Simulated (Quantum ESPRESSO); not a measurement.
# two Co on Sn sites of SnO2, 5.84 Å apart: which magnetic order is lowest

Wanted: the moments of two Co on Sn sites of SnO2, 5.84 Å apart and the energy of each order that was tried.

Program: Quantum ESPRESSO 7.5. Level of theory: PBE; plane waves with GBRV 1.5 PBE potentials, no spin-orbit coupling. Results are calculated unless marked as measured.

### Step 1. Starting point

The cell holds 18 atoms: 2 Co, 4 Sn and 12 O. Cell: a = 4.737 Å, b = 4.737 Å, c = 9.558 Å, α = 90.0°, β = 90.0°, γ = 90.0°. It derives from SnO2.

The lattice constants of the host were typed from memory of published values.

### Step 2. Run 1 (ferro ++)

The signs are those of the starting moments on the seeded atoms, the atoms that are given a moment.

pw.in

```
&CONTROL
  calculation = 'scf'
  prefix = 'pwscf'
  outdir = './tmp'
  pseudo_dir = './pseudo'
  disk_io = 'nowf'
/
&SYSTEM
  ibrav = 0
  celldm(1) = 8
  nat = 18
  ntyp = 3
  ecutwfc = 40
  ecutrho = 280
  nbnd = 105
  occupations = 'smearing'
  smearing = 'fd'
  degauss = 0.00367493
  nspin = 2
  starting_magnetization(1) = 0.1588
  starting_magnetization(2) = 0
  starting_magnetization(3) = 0
/
&ELECTRONS
  conv_thr = 3.6d-08
  electron_maxstep = 150
  mixing_beta = 0.3
/
ATOMIC_SPECIES
Co     58.9332 co_pbe_v1.2.uspp.F.UPF
Sn    118.7100 sn_pbe_v1.4.uspp.F.UPF
O      15.9990 o_pbe_v1.2.uspp.F.UPF
CELL_PARAMETERS alat
   1.1189540815440    0.0000000000000    0.0000000000000
   0.0000000000000    1.1189540815440    0.0000000000000
   0.0000000000000    0.0000000000000    2.2577502873966
ATOMIC_POSITIONS crystal
Co      0.0000000000    0.0000000000    0.0000000000
Sn      0.5000000000    0.5000000000    0.1666666700
O       0.3070000000    0.3070000000    0.0000000000
O       0.6930000000    0.6930000000    0.0000000000
O       0.8070000000    0.1930000000    0.1666666700
O       0.1930000000    0.8070000000    0.1666666700
Sn      0.0000000000    0.0000000000    0.3333333300
Co      0.5000000000    0.5000000000    0.5000000000
O       0.3070000000    0.3070000000    0.3333333300
O       0.6930000000    0.6930000000    0.3333333300
O       0.8070000000    0.1930000000    0.5000000000
O       0.1930000000    0.8070000000    0.5000000000
Sn      0.0000000000    0.0000000000    0.6666666700
Sn      0.5000000000    0.5000000000    0.8333333300
O       0.3070000000    0.3070000000    0.6666666700
O       0.6930000000    0.6930000000    0.6666666700
O       0.8070000000    0.1930000000    0.8333333300
O       0.1930000000    0.8070000000    0.8333333300
K_POINTS automatic
5 5 3 0 0 0
```

Launch:

```sh
OMP_NUM_THREADS=1 mpirun -n 4 pw.x -nk 4 -in pw.in > pw.out
```

What it wrote:

```text
Program PWSCF v.7.5 starts

     Message from routine setup:
     using ibrav=0 with symmetry is DISCOURAGED, use correct ibrav instead

     K-points division:     npool     =       4
     Subspace diagonalization in iterative solution of the eigenvalue problem:

     G-vector sticks info
     --------------------
     sticks:   dense  smooth     PW     G-vecs:    dense   smooth      PW
     Sum        1781    1009    293               114485    49409    7507

     Using Slab Decomposition

     bravais-lattice index     =            0
     lattice parameter (alat)  =       8.0000  a.u.
     unit-cell volume          =    1447.3394 (a.u.)^3
     number of atoms/cell      =           18
     number of atomic types    =            3
     number of electrons       =       162.00
     number of Kohn-Sham states=          105
     kinetic-energy cutoff     =      40.0000  Ry
     charge density cutoff     =     280.0000  Ry
     scf convergence threshold =      3.6E-08
     mixing beta               =       0.3000
     number of iterations used =            8  plain     mixing
     Exchange-correlation= SLA  PW   PBE  PBE
                           (   1   4   3   4   0   0   0)

     celldm(1)=   8.000000  celldm(2)=   0.000000  celldm(3)=   0.000000
     celldm(4)=   0.000000  celldm(5)=   0.000000  celldm(6)=   0.000000

     crystal axes: (cart. coord. in units of alat)
               a(1) = (   1.118954   0.000000   0.000000 )
               a(2) = (   0.000000   1.118954   0.000000 )
               a(3) = (   0.000000   0.000000   2.257750 )

     reciprocal axes: (cart. coord. in units 2 pi/alat)
               b(1) = (  0.893692  0.000000  0.000000 )
               b(2) = (  0.000000  0.893692  0.000000 )
               b(3) = (  0.000000  0.000000  0.442919 )

     PseudoPot. # 1 for Co read from file:
     co_pbe_v1.2.uspp.F.UPF
     Pseudo is Ultrasoft + core correction, Zval = 17.0
     Generated by new atomic code, or converted to UPF format
     Using radial grid of  863 points,  6 beta functions with:
                l(1) =   0
                l(2) =   0
                l(3) =   1
                l(4) =   1
                l(5) =   2
                l(6) =   2
     Q(r) pseudized with  8 coefficients,  rinner =    1.200   1.200   1.200
                                                       1.200   1.200

     PseudoPot. # 2 for Sn read from file:
     sn_pbe_v1.4.uspp.F.UPF
     Pseudo is Ultrasoft + core correction, Zval = 14.0
     Generated by new atomic code, or converted to UPF format
     Using radial grid of  891 points,  6 beta functions with:
                l(1) =   0
                l(2) =   0
                l(3) =   1
                l(4) =   1
                l(5) =   2
                l(6) =   2
     Q(r) pseudized with  8 coefficients,  rinner =    1.350   1.350   1.350
                                                       1.350   1.350

     PseudoPot. # 3 for O  read from file:
     o_pbe_v1.2.uspp.F.UPF
     Pseudo is Ultrasoft + core correction, Zval =  6.0
     Generated by new atomic code, or converted to UPF format
     Using radial grid of  737 points,  5 beta functions with:
                l(1) =   0
                l(2) =   0
                l(3) =   1
                l(4) =   1
                l(5) =   2
     Q(r) pseudized with  8 coefficients,  rinner =    0.900   0.900   0.900
                                                       0.900   0.900

     atomic species   valence    mass     pseudopotential
     Co               17.00    58.93320     Co( 1.00)
     Sn               14.00   118.71000     Sn( 1.00)
     O                 6.00    15.99900     O ( 1.00)

     Starting magnetic structure
     atomic species   magnetization
     Co              0.159
     Sn              0.000
     O               0.000

     16 Sym. Ops., with inversion, found ( 8 have fractional translation)

   Cartesian axes

     site n.     atom                  positions (alat units)
         1        Co     tau(   1) = (   0.0000000   0.0000000   0.0000000  )
         2        Sn     tau(   2) = (   0.5594770   0.5594770   0.3762917  )
         3        O      tau(   3) = (   0.3435189   0.3435189   0.0000000  )
         4        O      tau(   4) = (   0.7754352   0.7754352   0.0000000  )
         5        O      tau(   5) = (   0.9029959   0.2159581   0.3762917  )
         6        O      tau(   6) = (   0.2159581   0.9029959   0.3762917  )
         7        Sn     tau(   7) = (   0.0000000   0.0000000   0.7525834  )
         8        Co     tau(   8) = (   0.5594770   0.5594770   1.1288751  )
         9        O      tau(   9) = (   0.3435189   0.3435189   0.7525834  )
        10        O      tau(  10) = (   0.7754352   0.7754352   0.7525834  )
        11        O      tau(  11) = (   0.9029959   0.2159581   1.1288751  )
        12        O      tau(  12) = (   0.2159581   0.9029959   1.1288751  )
        13        Sn     tau(  13) = (   0.0000000   0.0000000   1.5051669  )
        14        Sn     tau(  14) = (   0.5594770   0.5594770   1.8814586  )
        15        O      tau(  15) = (   0.3435189   0.3435189   1.5051669  )
        16        O      tau(  16) = (   0.7754352   0.7754352   1.5051669  )
        17        O      tau(  17) = (   0.9029959   0.2159581   1.8814586  )
        18        O      tau(  18) = (   0.2159581   0.9029959   1.8814586  )

     number of k points=    12  Fermi-Dirac smearing, width (Ry)=  0.0037
                       cart. coord. in units 2pi/alat
        k(    1) = (   0.0000000   0.0000000   0.0000000), wk =   0.0133333
        k(    2) = (   0.0000000   0.0000000   0.1476396), wk =   0.0266667
        k(    3) = (   0.0000000   0.1787383   0.0000000), wk =   0.0533333
        k(    4) = (   0.0000000   0.1787383   0.1476396), wk =   0.1066667
        k(    5) = (   0.0000000   0.3574767   0.0000000), wk =   0.0533333
        [... 7 further k-points ...]

     Dense  grid:   114485 G-vectors     FFT dimensions: (  48,  48, 100)

     Smooth grid:    49409 G-vectors     FFT dimensions: (  40,  40,  80)

     Check: negative core charge=   -0.000011
     Generating pointlists ...
     new r_m :   0.1999 (alat units)  1.5993 (a.u.) for type    1
     new r_m :   0.1999 (alat units)  1.5993 (a.u.) for type    2
     new r_m :   0.1999 (alat units)  1.5993 (a.u.) for type    3

     Initial potential from superposition of free atoms

     starting charge     155.9998, renormalised to     162.0000
     Starting wfcs are  110 randomized atomic wfcs

     Self-consistent Calculation

     iteration #  1     ecut=    40.00 Ry     beta= 0.30
     Davidson diagonalization with overlap
     ethr =  1.00E-02,  avg # of iterations =  3.5

     total energy              =   -1606.76026012 Ry
     estimated scf accuracy    <      40.91379343 Ry

     total magnetization       =     4.72 Bohr mag/cell
     absolute magnetization    =     5.09 Bohr mag/cell

     iteration #  2     ecut=    40.00 Ry     beta= 0.30
     Davidson diagonalization with overlap
     ethr =  1.00E-02,  avg # of iterations =  3.0

     total energy              =   -1620.23002690 Ry
     estimated scf accuracy    <      49.39393994 Ry

     total magnetization       =     0.26 Bohr mag/cell
     absolute magnetization    =     0.52 Bohr mag/cell

     iteration #  3     ecut=    40.00 Ry     beta= 0.30
     Davidson diagonalization with overlap
     ethr =  1.00E-02,  avg # of iterations =  2.0

     total energy              =   -1620.28380726 Ry
     estimated scf accuracy    <      10.59446076 Ry

     total magnetization       =     1.32 Bohr mag/cell
     absolute magnetization    =     1.46 Bohr mag/cell

     [... further iterations left out ...]

     iteration # 30     ecut=    40.00 Ry     beta= 0.30
     Davidson diagonalization with overlap
     ethr =  8.56E-09,  avg # of iterations =  2.0

     total energy              =   -1621.35084029 Ry
     estimated scf accuracy    <       0.00000386 Ry

     total magnetization       =     2.08 Bohr mag/cell
     absolute magnetization    =     2.51 Bohr mag/cell

     iteration # 31     ecut=    40.00 Ry     beta= 0.30
     Davidson diagonalization with overlap
     ethr =  2.38E-09,  avg # of iterations =  2.4

     total energy              =   -1621.35084617 Ry
     estimated scf accuracy    <       0.00000045 Ry

     total magnetization       =     2.07 Bohr mag/cell
     absolute magnetization    =     2.49 Bohr mag/cell

     iteration # 32     ecut=    40.00 Ry     beta= 0.30
     Davidson diagonalization with overlap
     ethr =  2.77E-10,  avg # of iterations =  2.6

     total energy              =   -1621.35084671 Ry
     estimated scf accuracy    <       0.00000006 Ry

     total magnetization       =     2.07 Bohr mag/cell
     absolute magnetization    =     2.49 Bohr mag/cell

     iteration # 33     ecut=    40.00 Ry     beta= 0.30
     Davidson diagonalization with overlap
     ethr =  3.90E-11,  avg # of iterations =  3.0

     Magnetic moment per site  (integrated on atomic sphere of radius R)
     atom   1 (R=0.200)  charge= 14.3078  magn=  0.7910
     atom   2 (R=0.200)  charge=  9.6772  magn= -0.0014
     atom   3 (R=0.200)  charge=  5.5781  magn=  0.0425
     atom   4 (R=0.200)  charge=  5.5781  magn=  0.0425
     atom   5 (R=0.200)  charge=  5.5819  magn=  0.0253
     atom   6 (R=0.200)  charge=  5.5819  magn=  0.0253
     atom   7 (R=0.200)  charge=  9.6772  magn= -0.0014
     atom   8 (R=0.200)  charge= 14.3078  magn=  0.7910
     atom   9 (R=0.200)  charge=  5.5819  magn=  0.0253
     atom  10 (R=0.200)  charge=  5.5819  magn=  0.0253
     atom  11 (R=0.200)  charge=  5.5781  magn=  0.0425
     atom  12 (R=0.200)  charge=  5.5781  magn=  0.0425
     atom  13 (R=0.200)  charge=  9.6772  magn= -0.0014
     atom  14 (R=0.200)  charge=  9.6772  magn= -0.0014
     atom  15 (R=0.200)  charge=  5.5819  magn=  0.0253
     atom  16 (R=0.200)  charge=  5.5819  magn=  0.0253
     atom  17 (R=0.200)  charge=  5.5819  magn=  0.0253
     atom  18 (R=0.200)  charge=  5.5819  magn=  0.0253

     End of self-consistent calculation

     [... lines left out ...]
     the Fermi energy is     8.3542 ev

!    total energy              =   -1621.35084692 Ry
     estimated scf accuracy    <       0.00000002 Ry
     smearing contrib. (-TS)   =      -0.00417257 Ry
     internal energy E=F+TS    =   -1621.34667435 Ry

     The total energy is F=E-TS. E is the sum of the following terms:
     one-electron contribution =    -773.15557815 Ry
     hartree contribution      =     491.51309071 Ry
     xc contribution           =    -324.97354489 Ry
     ewald contribution        =   -1014.73064202 Ry

     total magnetization       =     2.07 Bohr mag/cell
     absolute magnetization    =     2.48 Bohr mag/cell

     convergence has been achieved in  33 iterations

=------------------------------------------------------------------------------=
   JOB DONE.
=------------------------------------------------------------------------------=
```

Wall time 6.1 min (4 MPI ranks of Arm Neoverse V1, shared host); peak memory 1.2 GiB.

Spin moment in the atom's sphere by atom:

| atom | spin moment in the atom's sphere (μB) |
| --- | --- |
| Co1 | 0.791 |
| Sn2 | -0.001 |
| O3 | 0.043 |
| O4 | 0.043 |
| O5 | 0.025 |
| O6 | 0.025 |
| Sn7 | -0.001 |
| Co8 | 0.791 |
| O9 | 0.025 |
| O10 | 0.025 |
| O11 | 0.043 |
| O12 | 0.043 |
| Sn13 | -0.001 |
| Sn14 | -0.001 |
| O15 | 0.025 |
| O16 | 0.025 |
| O17 | 0.025 |
| O18 | 0.025 |

Read from the output:

* smearing term TS: 0.05677 eV
* magnetization: 2.065 μB
* absolute magnetization: 2.484 μB
* final state: ferromagnetic

Spin density in the ac plane at fractional y = 0.000, with atoms of Co and Sn within 0.2 Å of it.

Values in e/Å³, 24 rows by 14 columns, each cell a mean:
```
0.8 0.6 0.1 0.0 0.0 0.0 0.0 0.0 0.0 0.0 0.0 0.0 0.3 0.8
0.0 0.0 0.0 0.0 0.0 0.0 0.0 0.0 0.0 0.0 0.0 0.0 0.0 0.0
0.0 0.0 0.0 0.0 0.0 0.0 0.0 0.0 0.0 0.0 0.0 0.0 0.0 0.0
0.0 0.0 0.0 0.0 0.0 0.0 0.0 0.0 0.0 0.0 0.0 0.0 0.0 0.0
0.0 0.0 0.0 0.0 0.0 0.0 0.0 0.0 0.0 0.0 0.0 0.0 0.0 0.0
0.0 0.0 0.0 0.0 0.0 0.0 0.0 0.0 0.0 0.0 0.0 0.0 0.0 0.0
0.0 0.0 0.0 0.0 0.0 0.0 0.0 0.0 0.0 0.0 0.0 0.0 0.0 0.0
0.0 0.0 0.0 0.0 0.0 0.0 0.0 0.0 0.0 0.0 0.0 0.0 0.0 0.0
0.0 0.0 0.0 0.0 0.0 0.0 0.0 0.0 0.0 0.0 0.0 0.0 0.0 0.0
0.0 0.0 0.0 0.0 0.0 0.0 0.0 0.0 0.0 0.0 0.0 0.0 0.0 0.0
0.0 0.0 0.0 0.0 0.0 0.0 0.0 0.0 0.0 0.0 0.0 0.0 0.0 0.0
0.0 0.0 0.0 0.0 0.0 0.0 0.0 0.0 0.0 0.0 0.0 0.0 0.0 0.0
0.0 0.0 0.0 0.0 0.0 0.0 0.0 0.0 0.0 0.0 0.0 0.0 0.0 0.0
0.0 0.0 0.0 0.0 0.0 0.0 0.0 0.0 0.0 0.0 0.0 0.0 0.0 0.0
0.0 0.0 0.0 0.0 0.0 0.0 0.0 0.0 0.0 0.0 0.0 0.0 0.0 0.0
0.0 0.0 0.0 0.0 0.0 0.0 0.0 0.0 0.0 0.0 0.0 0.0 0.0 0.0
0.0 0.0 0.0 0.0 0.0 0.0 0.0 0.0 0.0 0.0 0.0 0.0 0.0 0.0
0.0 0.0 0.0 0.0 0.0 0.0 0.0 0.0 0.0 0.0 0.0 0.0 0.0 0.0
0.0 0.0 0.0 0.0 0.0 0.0 0.0 0.0 0.0 0.0 0.0 0.0 0.0 0.0
0.0 0.0 0.0 0.0 0.0 0.0 0.0 0.0 0.0 0.0 0.0 0.0 0.0 0.0
0.0 0.0 0.0 0.0 0.0 0.0 0.0 0.0 0.0 0.0 0.0 0.0 0.0 0.0
0.0 0.0 0.0 0.0 0.0 0.0 0.0 0.0 0.0 0.0 0.0 0.0 0.0 0.0
0.1 0.2 0.1 0.0 0.0 0.0 0.0 0.0 0.0 0.0 0.0 0.0 0.1 0.2
2.1 1.3 0.2 0.0 0.0 0.0 0.0 0.0 0.0 0.0 0.0 0.1 0.5 1.8
```
Columns run along a (4.7 Å), rows up along c (9.6 Å). Atoms in or near the plane, at fractional coordinates: Co at (0.00, 0.00), Sn at (0.00, 0.33), Sn at (0.00, 0.67).

Valence density in the ac plane at fractional y = 0.000, with atoms of Co and Sn within 0.2 Å of it. It is the smooth field of the valence electrons, not physical close to the nuclei.

Ten steps, logarithmic in the rise over the least value, from '_' (0 e/Å³) to '@' (38 e/Å³), each cell a mean:
```
%%**::________________..==##
==::..__________________..--
........______________......
__......____________......__
........____________........
::::..________________....::
++==::________________..--++
****--..______________..++**
**++--..______________..==**
==--..________________..::--
........______________......
__......____________........
........____________........
::....________________....::
++==::________________..--++
****--..______________..++**
**++--..______________..==**
==--..________________..::--
........______________......
__......____________........
__......____________........
::....__________________....
**==::________________..--++
@@##--________________..++%%
```
Columns run along a (4.7 Å), rows up along c (9.6 Å). Atoms in or near the plane, at fractional coordinates: Co at (0.00, 0.00), Sn at (0.00, 0.33), Sn at (0.00, 0.67).

(Part 1 of 2 ends here.)

[Logs and program files are shortened in this print: banners, set-up blocks, solver, clock and traceback lines can be left out without a mark of their own.]

[Logs are printed without paths, hosts, clocks, repeated set-up lines and the standing remarks that a program may print on its own settings, such as how far it seeks lower states.]

[Hosts, paths, dates, database ids (printed as entryN), source tags and the programs' standing remarks are cut or masked in the printed files.]

[Where a cell is said to come from a database of computed structures, the database is the Materials Project.]
